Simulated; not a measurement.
# Calculated records

Some values are withheld and marked by numbers in brackets.

## Ir(111) + 3 layers Zn(0001) / 4.0 Å vacuum / Ir(111) under bias

The cell holds 25 atoms: 22 Ir and 3 Zn. Cell: a = 2.715 Å, b = 2.715 Å, c = 69.399 Å, α = 90.0°, β = 90.0°, γ = 120.0°. It derives from Ir and Zn. Regions: left lead, 14 atoms (11 Ir and 3 Zn); right lead, 11 atoms (11 Ir). Vacuum lies along c.

* method: plane-wave DFT, PBE, PAW files; density and current solved under bias between two reservoirs (Landauer), atoms on ideal sites; PAW set soft_1 (and 1 further level or step)
* program: unnamed code
* settings of one run: cutoff 420 eV, 8×8×1 k-mesh, Fermi-Dirac occupations, smearing width 0.1 eV, lead face Ir(111), overlayer Zn(0001), overlayer layers 3, gap 4 A, plane to plane, PAW set soft 1
* cost: 2 runs, 17 min in all on 4 threads of Arm Neoverse V1, shared host (the runs of this entry)
* notes: The program’s warnings: xc potential rough in thin density. Spin-orbit coupling is left out, which matters for Ir.
* conductance at 0 V: 2.1e14 S/m²
* current density at -1 V: -2.23e14 A/m²
* current density at -0.5 V: [1]
* current density at 0.5 V: 9.93e13 A/m²
* current density at 1 V: 2.00e14 A/m²
* voltage drop at 1 V: 0.929 V

**Question.** What are the withheld values?

[1] current density at -0.5 V (Ir(111) + 3 layers Zn(0001) / 4.0 Å vacuum / Ir(111)): -1.10e14 A/m². At ±1 V the current is 1.1 times larger when the upper lead has the higher Fermi level, and the half mesh gives the same sense (1.2).

[Hosts, paths, dates, database ids (printed as entryN), source tags and the programs' standing remarks are cut or masked in the printed files.]
